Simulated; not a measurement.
# GeCl2 (model cell, started as fluorite): following an unstable mode

Aim: this structure of GeCl2 (model cell, started as fluorite) is to be tested for unstable modes, and one is followed downhill.

Calculated with an electronic-structure code; DFT PBEsol, scalar-relativistic, plane waves, PAW.

The structure was built from a prototype and need not be the compound's stable phase.

**1. The structure**

It takes space group Fm-3m (No. 225, cubic). Conventional cell: a = 6.490 Å, b = 6.490 Å, c = 6.490 Å, α = 90.00°, β = 90.00°, γ = 90.00°. Ge has 8 Cl at 2.81 Å nearest. Nearest to Cl lie 4 Ge at 2.81 Å. Farther neighbours and most contacts between anions are not listed.

**2. Phonons on a q mesh**

The cell comes from relaxations at this level that are not shown. Stability and thermal properties need the whole zone. Linear response on a 4×4×4 q mesh gives force constants as far as a supercell of that size would, and the tensors from the zone-centre run are typed in so that the long-range dipole term is interpolated apart.

input.yaml

```yaml
crystal:
  lattice:
    - [0.0, 3.2449479433, 3.2449479433]
    - [3.2449479433, 0.0, 3.2449479433]
    - [3.2449479433, 3.2449479433, 0.0]
  atoms:
    - { symbol: Ge, position: [0.0, 0.0, 0.0] }
    - { symbol: Cl, position: [0.25, 0.25, 0.25] }
    - { symbol: Cl, position: [0.75, 0.75, 0.75] }
kpoints:
  mp_grid: { grid: [8, 8, 8] }
hamiltonian:
  xc: pbesol
scf:
  occupations: { method: fixed }
output:
  eigenvalues: true
phonons:
  method: dfpt
  qmesh: [4, 4, 4]
  temperatures: { t_max: 1000, t_step: 50 }
  qpath:
    path:
      - [[0.0, 0.0, 0.0], [0.5, 0.0, 0.5], [0.625, 0.25, 0.625]]
      - [[0.375, 0.375, 0.75], [0.0, 0.0, 0.0], [0.5, 0.5, 0.5], [0.5, 0.25, 0.75], [0.5, 0.0, 0.5]]
    npoints: 10
  non_analytic_term:
    high_frequency_dielectric_tensor: [[6.1697, 0.0, 0.0], [0.0, 6.1697, 0.0], [0.0, 0.0, 6.1697]]
    born_effective_charges:
      - { species: Ge, tensor: [[4.0617, 0.0, 0.0], [0.0, 4.0617, 0.0], [0.0, 0.0, 4.0617]] }
      - { species: Cl, tensor: [[-2.0309, 0.0, 0.0], [0.0, -2.0309, 0.0], [0.0, 0.0, -2.0309]] }
      - { species: Cl, tensor: [[-2.0309, 0.0, 0.0], [0.0, -2.0309, 0.0], [0.0, 0.0, -2.0309]] }
    source: "zone-centre run at this cell"
```

Launch:

```sh
$ dft run input.yaml --threads 4 --pin off --max-ram 7168MiB --backend cpu --events-out ev --progress --plain --runs-dir out
```

Numbers of over 12 decimals in the logs are rounded to 6 here.

Output:

```text
Warning: phonons: the dynamical matrix that this run interpolates holds no multipole term above the dipole-dipole one, and a site of this crystal is no centre of inversion, so its interpolated transverse optical and acoustic branches and sound speeds can stay off near Gamma, and the density of states and the thermodynamics with them. What a run solves at a wave vector of phonons.qpoints, Gamma apart, where the deck admits one, is free of this, and under fd what a larger phonons.supercell samples
Engine: dft, aarch64-unknown-linux-gnu
Pseudopotentials: kind: paw
Pseudopotential: Ge, paw, valence charge 14, recommended cutoff 420 eV (normal), Ge.paw
Pseudopotential: Cl, paw, valence charge 7, recommended cutoff 420 eV (normal), Cl.paw
Functional definition: PBEsol
  exchange = pbesol_x
  correlation = pbesol_c
Crystal: 3 atoms, lattice volume = 68.337 Å³
Basis set: ecut = 420 eV, 1363 PW (Γ), exchange–correlation on 64×64×64 points (8 copies of the dense FFT grid, shifted against one another)
Bands: 18, of which v1, the nominal top of the filled ones, is band 14 counted from 1 (13 counted from 0)
Symmetry: 48 space group operations
k-points: 29 of 512
Non-local potential: Ge, projectors of the file, l = 0: 2, l = 1: 2, l = 2: 3, l = 3: 1
Non-local potential: Cl, projectors of the file, l = 0: 2, l = 1: 2, l = 2: 2
PAW form: soft (Blöchl's): semilocal exchange-correlation on the pseudo side does not see the compensation charge
PAW frozen core: Ge, regenerated for the run's functional, and the local potential with it (the file was generated under x = pbe(κ = 0.804, μ = 0.219515), c = pbe(β = 0.066725))
PAW frozen core: Cl, regenerated for the run's functional, and the local potential with it (the file was generated under x = pbe(κ = 0.804, μ = 0.219515), c = pbe(β = 0.066725))
PAW one-centre angular grid: Ge, 590 points (default); XC on 64 Gauss nodes
PAW one-centre angular grid: Cl, 110 points (default); XC on 64 Gauss nodes
Initial density: superposition of atomic densities (neutral atoms: chi_scale 0, normalization atom), corrected by the library's trained network
Initial wavefunctions: pseudopotential atomic-orbital guess
Functional: x = pbesol(κ = 0.804, μ = 0.123457), c = pbesol(β = 0.046)
SCF iter   1: F=—  HF=-6377.050437 eV  |F-HF|=—  |Δ(HF+E_count)|=         —  Δρ=4.15e-3  dr2=1.77e-2  ethr=1.77e-3  ⟨swp⟩=4.2  Hψ=2157  notcnv=0  defer=30
preconditioner: auto → none  [insulator: Δε(μ)=2.343 eV  Ē_g=17.037 eV  n_scr=14 (ndim 8)  ℏωp=23.8 eV  f_vac=0.084  ε∞_Penn≈2.9]
SCF iter   2: F=—  HF=-6377.044680 eV  |F-HF|=—  |Δ(HF+E_count)|=   5.76e-3  Δρ=1.39e-3  dr2=1.40e-3  ethr=6.32e-5  ⟨swp⟩=2.2  Hψ=1064  notcnv=0  defer=51
SCF iter   3: F=—  HF=-6377.044473 eV  |F-HF|=—  |Δ(HF+E_count)|=   2.06e-4  Δρ=6.43e-4  dr2=1.56e-4  ethr=4.99e-6  ⟨swp⟩=3.0  Hψ=992  notcnv=0  defer=52
SCF iter   4: F=—  HF=-6377.044615 eV  |F-HF|=—  |Δ(HF+E_count)|=   1.41e-4  Δρ=1.67e-4  dr2=1.13e-5  ethr=5.57e-7  ⟨swp⟩=2.2  Hψ=777  notcnv=0  defer=36
SCF iter   5: F=—  HF=-6377.044627 eV  |F-HF|=—  |Δ(HF+E_count)|=   1.19e-5  Δρ=1.99e-5  dr2=1.35e-7  ethr=4.03e-8  ⟨swp⟩=2.0  Hψ=911  notcnv=0  defer=22
SCF iter   6: F=—  HF=-6377.044625 eV  |F-HF|=—  |Δ(HF+E_count)|=   1.39e-6  Δρ=3.33e-6  dr2=5.13e-9  ethr=4.83e-10  ⟨swp⟩=2.1  Hψ=774  notcnv=0
SCF iter   7: F=—  HF=-6377.044625 eV  |F-HF|=—  |Δ(HF+E_count)|=   4.81e-8  Δρ=2.65e-7  dr2=6.11e-11  ethr=1.83e-11  ⟨swp⟩=2.1  Hψ=931  notcnv=0
SCF iter   8: F=-6377.044625 eV  HF=-6377.044625 eV  |F-HF|=3.64e-12  |Δ(HF+E_count)|=  6.67e-10  Δρ=2.87e-8  dr2=6.65e-13  ethr=1.00e-12  ⟨swp⟩=9.2  Hψ=3124  notcnv=0
SCF 1 converged in 8 iterations: F = -6377.044625 eV  dr2 = 6.65e-13
  Residual-converged pass: ⟨swp⟩=1.1  Hψ=641  notcnv=0  max |occ|·‖R‖ = 6.9e-9 eV (tolerance 1.0e-8 eV)  dr2=6.65e-13  dr2_onsite=9.24e-14  max |Δocc| = 0.0e0
  greatest PAW one-centre occupation: 0.998 electrons in one spin orbital (limit 2), on the Ge atom at site 0 (counted from 0), in its partial waves of l = 2
NSCF: frozen V_eff on 29 k-points
NSCF: frozen V_eff on 59 k-points
DFPT response loops at q = (0, 0, 0) (fractional): preconditioner auto → none (the input reference at scf.mixing.eps_inf says where Resta's filter doesn't serve); β = 0.50; Broyden in place of MSR1
NSCF: frozen V_eff on 576 k-points
DFPT response loops at q = (0, 0, 0.25) (fractional): preconditioner auto → Resta (q_TF=auto, 2.351 Å⁻¹)  ε∞=5.0 (no band partly filled); β = 1.00, the filter's whole step (`scf.mixing.beta` (0.50) is not read by the response loops at its default; to damp them type it under 1.00, their step now; it binds the ground state too); Broyden in place of MSR1
NSCF: frozen V_eff on 300 k-points
DFPT response loops at q = (0, 0, -0.5) (fractional): mixed as the last ones told, above
NSCF: frozen V_eff on 328 k-points
DFPT response loops at q = (0, 0.25, 0.25) (fractional): preconditioner auto → none (the input reference at scf.mixing.eps_inf says where Resta's filter doesn't serve); β = 0.50; Broyden in place of MSR1
NSCF: frozen V_eff on 1024 k-points
DFPT response loops at q = (0, 0.25, -0.5) (fractional): preconditioner auto → Resta (q_TF=auto, 2.351 Å⁻¹)  ε∞=5.0 (no band partly filled); β = 1.00, the filter's whole step (`scf.mixing.beta` (0.50) is not read by the response loops at its default; to damp them type it under 1.00, their step now; it binds the ground state too); Broyden in place of MSR1
NSCF: frozen V_eff on 576 k-points
DFPT response loops at q = (0, 0.25, -0.25) (fractional): mixed as the last ones told, above
NSCF: frozen V_eff on 190 k-points
DFPT response loops at q = (0, -0.5, -0.5) (fractional): mixed as the last ones told, above
NSCF: frozen V_eff on 328 k-points
DFPT response loops at q = (0.25, -0.5, -0.25) (fractional): mixed as the last ones told, above
SCF converged after 8 iterations
Free energy (F): -6377.044625 eV
Harris-Foulkes:  -6377.044625 eV  (|F-HF|=3.64e-12)
Internal energy: -6377.044625 eV  (E = F + TS)
E sigma→0 (E₀):  -6377.044625 eV
Fermi energy:    4.340526 eV
--- Per-component energies (eV) ---
  E_band       = -213.437679
  E_kinetic    = 428.962926
  E_local      = -3035.208397  (includes V_loc(G=0)·N_el)
  E_nonlocal   = 470.652644
  E_hartree    = 1259.978126
  E_xc         = -285.711164
  E_vxc        = -305.593107  (∫ρ·V_xc dr)
  E_paw        = -3254.170509  (= ΣΔE_a)
  E_vpaw       = -292.208457  (= ΣTr[D̂ρ^β])
  E_aug_tail   = 0.000428  (compensation charges beyond the density's cutoff)
  E_ewald      = -1962.623480
  E_core_change = 1.074800  (= ΣΔE_core)
  E_smearing   = -0.000000  (= −TS)
  E_closure    = 0.000000  (closes the sum)
  Σ components = -6377.044625   (vs F -6377.044625, Δ=0.00e0)
--- Band table (eV; the first three rows and the last of 29) ---
  k-point 0: bands = [... 10 lower, 1.4563, 2.7795, 2.7795, 2.7795, 7.0216, 7.0216, 7.0216, 12.2606]
  k-point 1: bands = [... 10 lower, 1.4375, 2.6941, 2.6941, 3.2715, 7.1423, 7.2034, 7.2034, 12.5207]
  k-point 2: bands = [... 10 lower, 1.4080, 2.4796, 2.4796, 3.9132, 7.6927, 7.6927, 7.7331, 13.1713]
  k-point 28: bands = [... 10 lower, 1.5718, 3.5171, 3.8201, 3.9084, 8.7548, 8.7548, 8.8533, 12.2713]
--- Phonons (Γ-DFPT): 2 representative perturbations + reference (Σ response iterations 7) ---
  ASR residual: 3.256e-5 → 0.000e0 eV/Å²; symmetrization residual: 2.572e-6 eV/Å²
  ASR residual per site (eV/Å²): 1.89e-5 3.26e-5 3.26e-5
  Γ frequencies (cm⁻¹): -57.92 -57.92 -57.92 0.00 0.00 0.00 197.67 197.67 197.67
--- Phonons (arbitrary-q DFPT): 8 irreducible q on the 4×4×4 mesh ---
  q = [0.0000, 0.0000, 0.0000] (star 1, of the zone-centre solve; hermiticity 1.94e-6, symmetrization 5.32e-12): -57.92 -57.92 -57.92 -0.00 0.00 0.00 197.67 197.67 197.67
  q = [0.0000, 0.0000, 0.2500] (star 8, 2 solved perturbations on 288 of 512 k-point pairs; hermiticity 7.99e-7, symmetrization 5.76e-12): -62.03 -62.03 70.59 70.59 79.02 172.61 184.74 184.74 209.42
  q = [0.0000, 0.0000, -0.5000] (star 4, 2 solved perturbations on 150 of 512 k-point pairs; hermiticity 3.78e-6, symmetrization 3.74e-6): -72.19 -72.19 87.67 112.24 112.24 162.66 164.90 164.90 187.15
  q = [0.0000, 0.2500, 0.2500] (star 6, 4 solved perturbations in 528 linear systems a pass and spin channel, the states on 164 of 512 k-point pairs; hermiticity 6.01e-7, symmetrization 7.70e-13): -78.61 -78.61 28.10 28.10 123.14 143.31 185.60 185.60 228.26
  q = [0.0000, 0.2500, -0.5000] (star 24, 4 solved perturbations in 1600 linear systems a pass and spin channel, the states on 512 of 512 k-point pairs; hermiticity 7.22e-7, symmetrization 9.62e-9): -76.22 -61.80 59.74 85.81 88.00 138.94 165.74 173.72 220.80
  q = [0.0000, 0.2500, -0.2500] (star 12, 4 solved perturbations in 904 linear systems a pass and spin channel, the states on 288 of 512 k-point pairs; hermiticity 1.45e-6, symmetrization 4.57e-12): -76.36 -64.39 47.07 106.29 126.93 133.96 153.04 182.15 213.28
  q = [0.0000, -0.5000, -0.5000] (star 3, 4 solved perturbations in 308 linear systems a pass and spin channel, the states on 95 of 512 k-point pairs; hermiticity 7.66e-7, symmetrization 2.10e-8): -78.33 -78.33 -61.04 44.55 44.55 166.22 167.35 167.35 233.70
  q = [0.2500, -0.5000, -0.2500] (star 6, 4 solved perturbations in 502 linear systems a pass and spin channel, the states on 164 of 512 k-point pairs; hermiticity 2.13e-6, symmetrization 1.59e-6): -73.39 -37.36 19.91 87.68 87.68 137.01 137.01 180.51 227.68
  sum rule: each row above includes the acoustic sum rule's correction from the zone centre's row sums; it moved no ω² by more than (0.50 cm⁻¹)²
  mesh force constants: q→R imaginary residual 9.32e-18; ASR residual 3.256e-5 → 0.000e0 eV/Å²; symmetrization residual 3.109e-15 eV/Å²
  interpolated dispersion: 63 rows × 9 modes
  density of states and harmonic sums: on the 20×20×20 q-mesh, interpolated from the force constants of a 4×4×4 supercell (with the dipole–dipole term of supplied tensors)
  largest difference from the sums on the solved wave vectors: F 1.41e-2 eV, S 1.89e-5 and C_V 4.75e-6 eV/K
  zero-point energy: 0.057841 eV/cell   skipped modes (ω ≤ 0): 534, of them read as no rigid motion or as one in doubt: 531 (2.054e0 modes/cell left out, lowest -82.60 cm⁻¹)   left out of the sums: 2.28e-1 of the cell's modes: C_V's classical limit lies that fraction below 3 k_B per atom; for a crystal, a wire or a layer, F and S can be off by more, and a phonons.interpolated_qmesh denser along its periods is the remedy for the sampling
```

Wall time 2.1 min (4 threads of Arm Neoverse V2, shared host); peak memory 1.6 GiB.

This step gave:

| Item | Value |
| --- | --- |
| gap on the k-mesh | 2.408 eV |
| volume per atom | 22.78 Å³ |
| sum-rule residual before enforcement | 3.26e-5 eV/Å² |
| lowest frequency on the path | -82.60 cm⁻¹ |
| point group | m-3m |
| highest frequency on the path or at a solved wavevector | 233.7 cm⁻¹ |
| highest optical mode at the zone centre (no LO-TO term) | 197.7 cm⁻¹ |
| lowest optical zone-centre mode | -57.92 cm⁻¹ |
| lowest mode on the q mesh (acoustic modes at Γ apart) | -78.61 cm⁻¹ |

Frequencies (cm⁻¹) solved at each irreducible wavevector; negative means imaginary. Frequencies by wavevector, by row:

```csv
q in reciprocal lattice units,star,mode 1,mode 2,mode 3,mode 4,mode 5,mode 6,mode 7,mode 8,mode 9
0 0 0,1,-57.9,-57.9,-57.9,0,0,0,197.7,197.7,197.7
0 0 0.25,8,-62,-62,70.6,70.6,79,172.6,184.7,184.7,209.4
0 0 -0.5,4,-72.2,-72.2,87.7,112.2,112.2,162.7,164.9,164.9,187.2
0 0.25 0.25,6,-78.6,-78.6,28.1,28.1,123.1,143.3,185.6,185.6,228.3
0 0.25 -0.5,24,-76.2,-61.8,59.7,85.8,88,138.9,165.7,173.7,220.8
0 0.25 -0.25,12,-76.4,-64.4,47.1,106.3,126.9,134,153,182.2,213.3
0 -0.5 -0.5,3,-78.3,-78.3,-61,44.5,44.5,166.2,167.3,167.3,233.7
0.25 -0.5 -0.25,6,-73.4,-37.4,19.9,87.7,87.7,137,137,180.5,227.7
```

Interpolated from a 4×4×4 q mesh, with the LO-TO term (at Γ the limit along the path; where Γ stands inside the path, tables give the limit on arrival). The phonon branches at the labelled points (cm⁻¹):

```csv
point,branch 1,branch 2,branch 3,branch 4,branch 5,branch 6,branch 7,branch 8,branch 9
Γ,-58,-58,0,0,0,198,198,198,224
halfway,-79,-79,28,28,123,143,186,186,228
X,-78,-78,-61,45,45,166,167,167,234
halfway,-77,-63,-56,44,63,159,165,169,232
U,-74,-52,39,48,97,140,157,172,228
jump to K,-74,-52,39,48,97,140,157,172,228
halfway,-75,-56,34,101,103,154,172,190,209
Γ,-58,-58,0,0,0,198,198,198,224
halfway,-62,-62,71,71,79,173,185,185,209
L,-72,-72,88,112,112,163,165,165,187
halfway,-72,-59,67,88,111,140,151,177,215
W,-73,-37,20,88,88,137,137,180,228
halfway,-76,-51,-43,36,78,151,158,174,231
X,-78,-78,-61,45,45,166,167,167,234
```

The phonon branches as a text plot (rows in cm⁻¹):

```
    227 |*******************        ******              *********
    214 |                   ********      ***        ***
    201 |***                        ******   ***   **
    188 |  ******              ******    ****   ***
    174 |   *    ****  ******** ****        ****   *************
    161 |    **   *********    *             *********        ***
    148 |      * *      ** **** *                   *****   **
    135 |       *         ******                      *******
    122 |      **          **  *
    108 |    **              ****              *********
     95 |                ** *   *             **    ** *** **
     82 |   *    *      *        *          **  ***** *  *** *
     69 |              *   *      **       **        **       *
     56 |  *               ****           **           *       *
     43 |        **********    *    *    **             *   * ***
     29 | *    **               **   *   *               *  **
     16 |  ****          *        ****  *                 **
      3 |**                          ***
    -10 |                                                    *
    -23 |
    -36 |                                                ***
    -50 |           *  ****     ******   **             *   ***
    -63 |****        ***   *****  *******  ****    *****      ***
    -76 |    *************** *****             ******************
         Γ           X  U|K            Γ         L        W     X
```

Symmetry leaves 8 wavevectors to solve. The lowest mode among them, the acoustic zeros apart, lies at q = (0, 0.25, 0.25) and is imaginary, 78.6i cm⁻¹, so the energy falls along it. Between them the interpolated path dips to 83i cm⁻¹.

**3. The mode frozen in, largest atomic shift 0 Å**

The mode followed lies at q = (0, -0.5, -0.5) with frequency 78.3i cm⁻¹ and is 2-fold degenerate, one of the unstable modes though not the softest. At small amplitude the distorted cell has space group no. 63 by a symmetry search on the positions. The undistorted cell that holds it gives the zero of energy on the same k mesh.

System of this step: GeCl2 (model cell, started as fluorite). The structure is cubic, space group Fm-3m (No. 225). Conventional cell: a = 6.490 Å, b = 6.490 Å, c = 6.490 Å, α = 90.00°, β = 90.00°, γ = 90.00°. Nearest to Ge lie 8 Cl at 2.81 Å. Nearest to Cl lie 4 Ge at 2.81 Å. Farther neighbours and most contacts between anions are not listed.

input.yaml

```yaml
crystal:
  lattice:
    - [0.0, -3.2449479433, -3.2449479433]
    - [0.0, 3.2449479433, -3.2449479433]
    - [6.4898958866, 0.0, 0.0]
  atoms:
    - { symbol: Ge, position: [0.5, 0.5, 0.5] }
    - { symbol: Ge, position: [0.0, 0.0, 0.0] }
    - { symbol: Cl, position: [0.0, 0.5, 0.75] }
    - { symbol: Cl, position: [0.5, 0.0, 0.25] }
    - { symbol: Cl, position: [0.0, 0.5, 0.25] }
    - { symbol: Cl, position: [0.5, 0.0, 0.75] }
kpoints:
  mp_grid: { grid: [6, 6, 4] }
hamiltonian:
  xc: pbesol
scf:
  occupations: { method: gaussian, width: 0.02 }
output:
  forces: true
  stress: true
  eigenvalues: true
```

Output:

```text
[...]
Crystal: 6 atoms, lattice volume = 136.673 Å³
Basis set: ecut = 420 eV, 2701 PW (Γ), exchange–correlation on 64×64×90 points (8 copies of the dense FFT grid, shifted against one another)
Bands: 34, of which v1, the nominal top of the filled ones, is band 28 counted from 1 (27 counted from 0)
Symmetry: 32 space group operations
[...]
k-points: 30 of 144
[...]
k-point 0: bands = [... 24 lower, 2.9595, 3.6861, 3.6861, 4.0560, 7.0216, 7.0216, 7.0216, 7.2044, ... 2 higher]
  k-point 1: bands = [... 24 lower, 3.0069, 3.5726, 3.5726, 3.5846, 6.8453, 7.0001, 7.4238, 7.4238, ... 2 higher]
  k-point 2: bands = [... 24 lower, 3.2936, 3.2936, 3.2936, 3.2936, 6.7488, 6.7488, 8.3735, 8.3735, ... 2 higher]
  k-point 29: bands = [... 24 lower, 3.8203, 3.8203, 3.9086, 3.9086, 8.7548, 8.7548, 8.7548, 8.7548, ... 2 higher]
[key lines of the parts left out:]
SCF converged after 7 iterations
Free energy (F): -12754.088857 eV
Fermi energy:    5.544773 eV
P = ⅓ Tr σ = -0.0070 GPa (-0.070 kbar)
```

Elapsed: 1.6 s, on 4 threads; peak memory 0.47 GiB.

This step gave:

```yaml
pressure: -0.007050 GPa
energy_from_the_undistorted_cell: 0 meV/atom
```

At this level the gap is 2.41 eV on the k-mesh of the self-consistent run, which can miss the band edges.

**4. The mode frozen in, largest atomic shift 0.32 Å**

The atoms are moved along the unstable eigenvector, the largest shift by 0.32 Å, with the cell fixed.

input.yaml, the sections that differ from step 3:

```yaml
crystal:
  lattice:
    - [0.0, -3.2449479433, -3.2449479433]
    - [0.0, 3.2449479433, -3.2449479433]
    - [6.4898958866, 0.0, 0.0]
  atoms:
    - { symbol: Ge, position: [0.5493074166, 0.5493074166, 0.5] }
    - { symbol: Ge, position: [-0.0493074166, -0.0493074166, 0.0] }
    - { symbol: Cl, position: [-0.0098140342, 0.5098140342, 0.75] }
    - { symbol: Cl, position: [0.5098140342, -0.0098140342, 0.25] }
    - { symbol: Cl, position: [-0.0098140342, 0.5098140342, 0.25] }
    - { symbol: Cl, position: [0.5098140342, -0.0098140342, 0.75] }
# kpoints, hamiltonian, scf, output: as in step 3
```

Output:

```text
[...]
Crystal: 6 atoms, lattice volume = 136.673 Å³
Basis set: ecut = 420 eV, 2701 PW (Γ), exchange–correlation on 64×64×90 points (8 copies of the dense FFT grid, shifted against one another)
Bands: 34, of which v1, the nominal top of the filled ones, is band 28 counted from 1 (27 counted from 0)
Symmetry: 8 space group operations
[...]
k-points: 39 of 144
[...]
k-point 0: bands = [... 24 lower, 3.3272, 3.5947, 3.6861, 3.8890, 6.9159, 7.1987, 7.4668, 7.6961, ... 1 higher]
  k-point 1: bands = [... 24 lower, 3.3083, 3.4186, 3.4848, 3.5388, 7.2854, 7.2964, 7.5076, 7.6399, ... 1 higher]
  k-point 2: bands = [... 24 lower, 3.2222, 3.2222, 3.2261, 3.2261, 7.1889, 7.1889, 8.3224, 8.3224, ... 1 higher]
  k-point 38: bands = [... 24 lower, 3.7075, 3.7075, 3.8293, 3.8293, 8.5484, 8.5484, 9.1136, 9.1136, ... 1 higher]
[key lines of the parts left out:]
SCF converged after 7 iterations
Free energy (F): -12754.191061 eV
Fermi energy:    5.558116 eV
P = ⅓ Tr σ = 1.8768 GPa (18.768 kbar)
```

Wall time 2.2 s (4 threads); peak memory 0.5 GiB.

This step gave:

- pressure: 1.877 GPa
- gap on the k-mesh: 2.361 eV
- energy from the undistorted cell: -17.03 meV/atom

The energy, extrapolated to zero smearing, is -17.03 meV/atom against the undistorted cell.

The run ends at a pressure of 1.88 GPa, with forces up to 0.16 eV/Å.

[end of part 1 of 3]

[Logs are printed without paths, hosts, clocks, repeated set-up lines and the standing remarks that a program may print on its own settings, such as how far it seeks lower states.]

[Hosts, paths, dates, database ids (printed as entryN), source tags and the programs' standing remarks are cut or masked in the printed files.]
